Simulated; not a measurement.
# SnSeS (1T monolayer): the gap up the ladder of methods

Aim: the gap of SnSeS (1T monolayer) at several levels of theory on one structure, with the time that each takes.

Main program and level: unnamed code; density functionals, hybrids and G0W0, plane waves, PAW.

## Step 1: Starting point

The cell holds 3 atoms: 1 Sn, 1 S and 1 Se. Cell: a = 3.697 Å, b = 3.697 Å, c = 29.300 Å, α = 90.0°, β = 90.0°, γ = 120.0°. Vacuum lies along c.

The structure was relaxed with PBEsol-D3(BJ). The runs that relaxed it are not among those shown. The Coulomb interaction is cut off across the vacuum.

## Step 2: PBEsol on the 6×6×1 mesh

The cheap functional maps the bands first; the places of the edges decide which points the dearer methods must see.

This step: DFT, PBEsol, plane waves, PAW; PAW set soft_1.

Input file input.yaml:

```yaml
crystal:
  lattice:
    - [3.6969576326, 0.0, 0.0]
    - [-1.8484788163, 3.2016592265, 0.0]
    - [0.0, 0.0, 29.3]
  atoms:
    - { symbol: Sn, position: [0.0, 0.0, 0.5026077827] }
    - { symbol: S, position: [0.3333333333, 0.6666666667, 0.5523910675] }
    - { symbol: Se, position: [0.6666666667, 0.3333333333, 0.4476089325] }
  periodic: [true, true, false]
kpoints:
  mp_grid: { grid: [6, 6, 1] }
  band_path:
    path:
      - [0, 0, 0]
      - [0.5, 0, 0]
      - [0.3333333333333, 0.3333333333333, 0]
      - [0, 0, 0]
    npoints: 10
hamiltonian:
  xc: pbesol
  pseudopotentials: { kind: paw, paw: { folder: soft_1 }, xc_functional: pbe }
scf:
  occupations: { method: fermi_dirac, width: 0.02 }
  n_extra_bands: 5
output:
  eigenvalues: true
  write_density: true
  write_potential: true
  elf: true
  volumetric_format: npy
```

Run with:

```console
$ dft run input.yaml --threads 4 --pin off --max-ram 17510MiB --backend cpu --events-out ev --progress --plain --runs-dir out
```

Numbers of over 12 decimals in the logs are rounded to 6 here.

Log:

```text
scf.n_extra_bands = 5 over 18 filled bands (N_el = 36.0): the run solves 23 bands
Engine: dft, aarch64-unknown-linux-gnu
Pseudopotentials: kind: paw
Pseudopotential: Sn, paw, valence charge 14, recommended cutoff 420 eV (normal), soft_1/Sn.paw
Pseudopotential: S, paw, valence charge 6, recommended cutoff 420 eV (normal), soft_1/S.paw
Pseudopotential: Se, paw, valence charge 16, recommended cutoff 420 eV (normal), soft_1/Se.paw
Functional definition: PBEsol
  exchange = pbesol_x
  correlation = pbesol_c
Crystal: 3 atoms, lattice volume = 346.806 Å³
Basis set: ecut = 420 eV, 6829 PW (Γ)
Bands: 23, of which v1, the nominal top of the filled ones, is band 18 counted from 1 (17 counted from 0)
Symmetry: 6 space group operations
Space group: P3m1 (ITA 156), of the structure as read, at distance tolerance 7.0e-5 Å
k-points: 7 of 36 (time reversal used)
Non-local potential: Sn, projectors of the file, l = 0: 2, l = 1: 2, l = 2: 2, l = 3: 1
Non-local potential: S, projectors of the file, l = 0: 2, l = 1: 2, l = 2: 1
Non-local potential: Se, projectors of the file, l = 0: 2, l = 1: 2, l = 2: 3, l = 3: 1
PAW form: soft (Blöchl's): semilocal exchange-correlation on the pseudo side does not see the compensation charge
PAW frozen core: Sn, regenerated for the run's functional, and the local potential with it (the file was generated under x = pbe(κ = 0.804, μ = 0.219515), c = pbe(β = 0.066725))
PAW frozen core: S, regenerated for the run's functional, and the local potential with it (the file was generated under x = pbe(κ = 0.804, μ = 0.219515), c = pbe(β = 0.066725))
PAW frozen core: Se, regenerated for the run's functional, and the local potential with it (the file was generated under x = pbe(κ = 0.804, μ = 0.219515), c = pbe(β = 0.066725))
PAW one-centre angular grid: Sn, 590 points (default); XC on 64 Gauss nodes
PAW one-centre angular grid: S, 110 points (default); XC on 64 Gauss nodes
PAW one-centre angular grid: Se, 590 points (default); XC on 64 Gauss nodes
Initial density: superposition of atomic densities (neutral atoms: chi_scale 0, normalization atom)
Initial wavefunctions: pseudopotential atomic-orbital guess
Functional: x = pbesol(κ = 0.804, μ = 0.123457), c = pbesol(β = 0.046)
SCF iter   1: F=—  HF=-12260.394043 eV  |F-HF|=—  |Δ(HF+E_count)|=         —  Δρ=1.57e-2  dr2=1.29e0  ethr=3.10e-3  ⟨swp⟩=17.4  Hψ=1447  notcnv=0
preconditioner: auto → none  [insulator: Δε(μ)=1.172 eV  Ē_g=15.852 eV  σ=0.020 eV  W_gap=1.00  n_scr=16 (ndim 8)  ℏωp=10.2 eV  f_vac=0.762  D(μ)=0.00/eV (n_scr^D=0)  ε∞_Penn≈1.4]
SCF iter   2: F=—  HF=-12260.118370 eV  |F-HF|=—  |Δ(HF+E_count)|=   2.76e-1  Δρ=8.18e-3  dr2=7.13e-1  ethr=3.10e-3  ⟨swp⟩=5.0  Hψ=431  notcnv=0  defer=7
SCF iter   3: F=—  HF=-12260.197579 eV  |F-HF|=—  |Δ(HF+E_count)|=   7.92e-2  Δρ=7.12e-3  dr2=1.74e0  ethr=1.98e-3  ⟨swp⟩=5.3  Hψ=317  notcnv=0  defer=7  recentre
SCF iter   4: F=—  HF=-12260.029788 eV  |F-HF|=—  |Δ(HF+E_count)|=   1.68e-1  Δρ=4.21e-3  dr2=1.88e-1  ethr=1.98e-3  ⟨swp⟩=4.4  Hψ=294  notcnv=0  defer=6
SCF iter   5: F=—  HF=-12260.008773 eV  |F-HF|=—  |Δ(HF+E_count)|=   2.10e-2  Δρ=1.78e-3  dr2=7.60e-3  ethr=5.23e-4  ⟨swp⟩=3.3  Hψ=261  notcnv=0  defer=6
SCF iter   6: F=—  HF=-12260.008027 eV  |F-HF|=—  |Δ(HF+E_count)|=   7.47e-4  Δρ=2.31e-4  dr2=2.30e-4  ethr=2.11e-5  ⟨swp⟩=3.4  Hψ=328  notcnv=0  defer=6
SCF iter   7: F=—  HF=-12260.008016 eV  |F-HF|=—  |Δ(HF+E_count)|=   1.07e-5  Δρ=8.22e-5  dr2=1.06e-5  ethr=6.40e-7  ⟨swp⟩=3.0  Hψ=288  notcnv=0  defer=6
SCF iter   8: F=—  HF=-12260.008006 eV  |F-HF|=—  |Δ(HF+E_count)|=   1.02e-5  Δρ=1.99e-5  dr2=2.45e-6  ethr=2.95e-8  ⟨swp⟩=3.1  Hψ=338  notcnv=0  defer=6
SCF iter   9: F=-12260.008005 eV  HF=-12260.008005 eV  |F-HF|=5.26e-9  |Δ(HF+E_count)|=   4.61e-7  Δρ=4.95e-6  dr2=5.33e-8  ethr=2.78e-10  ⟨swp⟩=13.4  Hψ=950  notcnv=0
SCF 1 converged in 9 iterations: F = -12260.008005 eV  dr2 = 5.33e-8
[...]
NSCF: frozen V_eff on 31 k-points
WARN: The output density's exchange-correlation potential varies sharply where the density is thin. Do not read a vacuum level from v_tot or v_xc, or from such a field of the output density. On a cell that repeats whose density bears no net charge and no dipole along the vacuum's axis use v_es (v_loc + v_h of the components); under efield.dipole_correction with no amplitude use v_es + v_field, which holds any externa [...]
SCF converged after 9 iterations
Free energy (F): -12260.008005 eV
Harris-Foulkes:  -12260.008005 eV  (|F-HF|=5.26e-9)
Internal energy: -12260.008005 eV  (E = F + TS)
E sigma→0 (E₀):  -12260.008005 eV
Fermi energy:    -5.645590 eV
--- Per-component energies (eV) ---
  E_band       = -980.390079
  E_kinetic    = 385.380316
  E_local      = -62340.086185  (includes V_loc(G=0)·N_el)
  E_nonlocal   = -170.927181
  E_hartree    = 30961.744364
  E_xc         = -296.535642
  E_vxc        = -252.460643  (∫ρ·V_xc dr)
  E_paw        = -6976.797232  (= ΣΔE_a)
  E_vpaw       = -525.779657  (= ΣTr[D̂ρ^β])
  E_aug_tail   = -0.000085  (compensation charges beyond the density's cutoff)
  E_ewald      = 26175.858400
  E_core_change = 1.355241  (= ΣΔE_core)
  E_smearing   = -0.000000  (= −TS)
  E_closure    = 0.000000  (closes the sum)
  Σ components = -12260.008005   (vs F -12260.008005, Δ=0.00e0)
--- Band table (eV; the first three rows and the last of 7) ---
  k-point 0: bands = [... 14 lower, -7.0471, -7.0471, -6.0781, -6.0781, -4.2634, -2.8130, -1.2580, -1.2580, ... 1 higher]
  k-point 1: bands = [... 14 lower, -7.5830, -7.4886, -7.2648, -6.1713, -3.6609, -2.0459, -0.9645 (-0.9646°), -0.6677, ... 1 higher]
  k-point 2: bands = [... 14 lower, -8.6083, -8.3515, -7.0431, -6.4390, -4.6533, -1.8075, -0.6120, -0.1124, ... 1 higher]
  k-point 6: bands = [... 14 lower, -9.9828, -9.7087, -7.2467, -7.0839, -4.0979, -0.7551, -0.6508, 0.7298, ... 1 higher]
  ° read free of the cell's end (the report's vacuum.weakly_bound_levels)
```

The job ended after 5.7 s (4 threads of Arm Neoverse V1, shared host; peak memory 0.57 GiB; 21 s of CPU time).

In the SCF lines HF is the Harris–Foulkes energy and dr2 the Hartree energy of the density residual, in eV; the loop may stop once dr2 is under the threshold and the program's other checks hold. Hψ counts applications of the Hamiltonian.

This step gave:

```
filled bands                    : 18
gap                             : 0.8725 eV
valence top at                  : Γ
conduction bottom at            : M
least direct gap                : 1.368 eV
cell height                     : 29.30 Å
thickness between outer atoms   : 3.070 Å
ionisation potential (top face) : 6.234 eV
electron affinity (top face)    : 5.361 eV
```

The gap is indirect, with the least direct gap 0.50 eV higher.

## Step 3: PBEsol+SOC on the 6×6×1 mesh

The many-body steps leave out spin-orbit coupling, so its effect is taken from a two-component run, with twice the bands.

This step: DFT, PBEsol with spin-orbit coupling, plane waves, PAW; PAW set soft_1.

input.yaml, the sections that differ from step 2:

```yaml
kpoints:
  mp_grid: { grid: [6, 6, 1] }
  band_path:
    path: [[0.0, 0.0, 0.0], [0.5, 0.0, 0.0], [0.3333333333, 0.3333333333, 0.0]]
    npoints: 1
hamiltonian:
  xc: pbesol
  pseudopotentials: { kind: paw_fr, paw: { folder: soft_1 }, xc_functional: pbe }
scf:
  occupations: { method: fermi_dirac, width: 0.02 }
  n_extra_bands: 10
magnetization:
  noncollinear: true
  spin_orbit: true
# crystal, output: as in step 2
```

Log:

```text
[...]
non-collinear run that drives no moment, with spin-orbit: no starting moment large enough to seed its density (crystal.atoms[].spin), no starting occupations that ask for one, no magnetisation constraint and no magnetic field, so the semilocal B_xc is pinned to zero
Crystal: 3 atoms, lattice volume = 346.806 Å³
Basis set: ecut = 420 eV, 6829 PW (Γ)
Bands: 46, of which v1, the nominal top of the filled ones, is band 36 counted from 1 (35 counted from 0)
Symmetry: 6 space group operations + 6 with time reversal
[...]
k-points: 7 of 36 (time reversal used)
Projection manifold: j_resolved (fully-relativistic pseudo-atomic orbitals)
[...]
Magnetization: |M| = 0.0000 μB,  M = (+0.0000, +0.0000, +0.0000) μB
Absolute magnetization: 0.0000 μB (∫|m|)
  site 0: m = (+0.0000, +0.0000, +0.0000) μB, |m| = 0.0000 μB  (R = 1.07 Å)
  site 1: m = (+0.0000, +0.0000, +0.0000) μB, |m| = 0.0000 μB  (R = 1.07 Å)
  site 2: m = (+0.0000, +0.0000, +0.0000) μB, |m| = 0.0000 μB  (R = 1.10 Å)
Free energy (F): -12262.259853 eV
[...]
Internal energy: -12262.259853 eV  (E = F + TS)
E sigma→0 (E₀):  -12262.259853 eV
Fermi energy:    -5.575393 eV
[...]
--- Band table (eV; the first three rows and the last of 7) ---
  k-point 0: bands = [... 32 lower, -6.2147, -6.2147, -5.9331, -5.9331, -4.2519, -4.2519, -2.8524, -2.8524, ... 6 higher]
  k-point 1: bands = [... 32 lower, -7.2731, -7.2189, -6.1647, -6.1581, -3.6800, -3.6357, -2.1198, -2.0453, ... 6 higher]
  k-point 2: bands = [... 32 lower, -7.0529, -7.0494, -6.4293, -6.4273, -4.6640, -4.6312, -1.8451, -1.8060, ... 6 higher]
  k-point 6: bands = [... 32 lower, -7.3064, -7.2035, -7.0835, -7.0639, -4.1280, -4.0569, -0.8596, -0.7541, ... 6 higher]
  ° read free of the cell's end (the report's vacuum.weakly_bound_levels)
[key lines of the parts left out:]
SCF converged after 9 iterations
```

It took 25 s on 4 threads; peak memory 1.4 GiB; 77 s of CPU time.

This step gave:

- gap: 0.7373 eV
- valence top at: Γ
- conduction bottom at: M
- least direct gap: 1.364 eV
- cell height: 29.30 Å
- thickness between outer atoms: 3.070 Å
- ionisation potential (top face): 6.091 eV
- electron affinity (top face): 5.354 eV

The gap stands −0.14 eV against PBEsol.

## Step 4: HSE06 on the 6×6×1 mesh

The screened hybrid is the usual rung above semilocal functionals: a quarter of exact exchange, cut off beyond a few ångström.

This step: DFT, HSE06, plane waves, PAW; PAW set soft_1.

input.yaml, the sections that differ from step 3:

```yaml
hamiltonian:
  xc: hse06
  pseudopotentials: { kind: paw, paw: { folder: soft_1 } }
scf:
  occupations: { method: fixed }
  n_extra_bands: 5
output:
  eigenvalues: true
# crystal, kpoints: as in step 3
# magnetization: removed
```

Log:

```text
[...]
davidson cushion auto → on  (no smearing: the cushion is to keep the highest requested band from converging to the state above it; pin scf.eigensolver.cushion to override)
Crystal: 3 atoms, lattice volume = 346.806 Å³
Basis set: ecut = 420 eV, 6829 PW (Γ)
Bands: 23, of which v1, the nominal top of the filled ones, is band 18 counted from 1 (17 counted from 0)
[... 1 set-up line as in the run before ...]
[...]
k-points: 7 of 36 (time reversal used)
[...]
k-point 0: bands = [... 14 lower, -7.7053, -7.7053, -6.6124, -6.6124, -3.9111, -2.3716, -0.7534, -0.7534, ... 1 higher]
  k-point 1: bands = [... 14 lower, -8.2747, -8.1454, -7.9158, -6.7153, -3.3021, -1.6146, -0.5187, -0.1121, ... 1 higher]
  k-point 2: bands = [... 14 lower, -9.3826, -9.1036, -7.7143, -7.0095, -4.3643, -1.3520, -0.1990, 0.4864, ... 1 higher]
  k-point 6: bands = [... 14 lower, -10.8738, -10.5569, -7.9293, -7.7144, -3.7694, -0.2754, -0.1333, 1.3828, ... 1 higher]
  the weakly bound empty levels are not read free of the cell's end (exact_exchange)
[key lines of the parts left out:]
Free energy (F): -12402.623615 eV
Fermi energy:    -6.612447 eV
```

Run time: 86 s. Hardware: 4 threads; peak memory 4.9 GiB.

This step gave:

```yaml
gap: 1.649 eV
valence_top_at: Γ
conduction_bottom_at: M
least_direct_gap: 2.195 eV
ionisation_potential_top_face: 6.776 eV
electron_affinity_top_face: 5.128 eV
```

The gap stands +0.78 eV against PBEsol.

## Step 5: G0W0@PBEsol, 6×6×1 mesh, 511 empty bands, screening to 75 eV, PAW set soft_1 files

Now the one-shot GW correction: screening in the RPA, then the self-energy of the levels asked for. This step takes PAW set soft_1 files.

This step: G0W0 on PBEsol, plane waves, PAW; PAW set soft_1.

Input file input.yaml:

```yaml
crystal:
  lattice:
    - [3.6969576326, 0.0, 0.0]
    - [-1.8484788163, 3.2016592265, 0.0]
    - [0.0, 0.0, 29.3]
  atoms:
    - { symbol: Sn, position: [0.0, 0.0, 0.5026077827] }
    - { symbol: S, position: [0.3333333333, 0.6666666667, 0.5523910675] }
    - { symbol: Se, position: [0.6666666667, 0.3333333333, 0.4476089325] }
  periodic: [true, true, false]
kpoints:
  mp_grid: { grid: [6, 6, 1] }
hamiltonian:
  xc: pbesol
  pseudopotentials: { kind: paw, paw: { folder: soft_1 }, xc_functional: pbe }
scf:
  occupations: { method: fixed }
  convergence: { dr2_threshold: 1.0e-10 }
gw:
  n_empty_bands: 511
  ecut_chi: 75.0
  qp_bands: [v2, c2]
  qp_kpoints: band_edges
  screening: { model: contour_deformation }
```

Log:

```text
[...]
Crystal: 3 atoms, lattice volume = 346.806 Å³
Basis set: ecut = 420 eV, 6829 PW (Γ)
Bands: 22, of which v1, the nominal top of the filled ones, is band 18 counted from 1 (17 counted from 0)
[... 1 set-up line as in the run before ...]
[...]
k-points: 7 of 36 (time reversal used)
[...]
1    20     -2.0458    -7.8837    -3.7617   -12.3088  0.7698    -1.3697    -1.3823  root
[...]
6    17     -7.2466   -17.3655     2.2604   -14.5318  0.6965    -7.8336    -7.8199  root
     6    18     -7.0838   -17.2334     1.9904   -14.6667  0.7098    -7.6737    -7.6601  root
     6    19     -4.0978   -11.0314    -3.2207   -14.9762  0.7381    -3.3548    -3.3737  root
     6    20     -0.7550    -7.8769    -4.0416   -12.5893  0.7517    -0.0657    -0.0843  root
[key lines of the parts left out:]
SCF converged after 12 iterations
Free energy (F): -12260.008005 eV
Fermi energy:    -6.077987 eV
```

Wall time 7.9 min (4 threads); peak memory 5.5 GiB; 30 min of CPU time.

Numbers from this step:

- bands summed: 529
- plane waves in the screening matrix: 539
- G0W0 gap on the mesh: 1.995 eV
- k of the valence top: 0, 0, 0
- k of the conduction bottom: 0, -0.5, 0
- starting gap on the mesh: 0.8725 eV
- least direct G0W0 gap on the computed points: 2.523 eV

The gap on the mesh goes from 0.87 eV to 2.00 eV, a correction of +1.12 eV. Between the two edge states, bare exchange in place of the xc potential would open the gap by 5.48 eV, and correlation takes back 4.36 eV.

## Step 6: All levels together

Times are wall times on 4 threads of Arm Neoverse V1, shared host, good to a factor of about two. G0W0 rows are gaps on the mesh, lowered by the amount that the mesh misses the start's edges, a rough step that assumes the same correction there, and left as they are where G0W0 moved an edge. Each GW time includes its own self-consistent start, and the row with a band path holds that path's cost.

| level | mesh | empty bands, cutoff | gap (eV) | least direct gap (eV) | time |
| --- | --- | --- | --- | --- | --- |
| PBEsol | 6×6×1 | - | 0.87 | 1.37 | 5.7 s |
| PBEsol+SOC | 6×6×1 | - | 0.74 | 1.36 | 25 s |
| HSE06 | 6×6×1 | - | 1.65 | 2.19 | 86 s |
| G0W0@PBEsol | 6×6×1 | 511, 75 eV | 2.00 | - | 7.9 min |

## Step 7: What came out

| Quantity | Value |
| --- | --- |
| PBEsol | 0.87 eV |
| PBEsol+SOC | 0.74 eV |
| HSE06 | 1.65 eV |
| G0W0@PBEsol | 2.00 eV (529 bands) |
| how G0W0 is read | gap on the mesh, lowered by the amount that the mesh misses the start's edges, a rough step that assumes the same correction there |
| known limits | not at the basis limit; coarse mesh for a sheet; no spin-orbit coupling |

What this shows: No functional comes within 0.25 eV of G0W0@PBEsol. Of the functionals, HSE06 lies nearest G0W0@PBEsol (−0.35 eV), at 0.18 times its time. Spin-orbit coupling changes the PBEsol gap by −0.14 eV; only rows marked SOC hold it. Bands and cutoff are finite, so the gap is not at the basis limit. The miss can reach some tenths of an eV and take either sign; the mesh is an error of its own. The mesh in the plane is coarse for a sheet; gap and any exciton binding can still move on denser ones.

[Paths, hosts, dates, memory and timing lines, banners, echoed tables and standing remarks are left out of the program output.]

[Logs are printed without paths, hosts, clocks, repeated set-up lines and the standing remarks that a program may print on its own settings, such as how far it seeks lower states.]

[Runs of the session that timed out or met a known fault of the program may be left out.]

[Cells called generated may have been cut or substituted from an entry of the Crystallography Open Database or the Materials Project.]

[Hosts, paths, dates, database ids (printed as entryN), source tags and the programs' standing remarks are cut or masked in the printed files.]
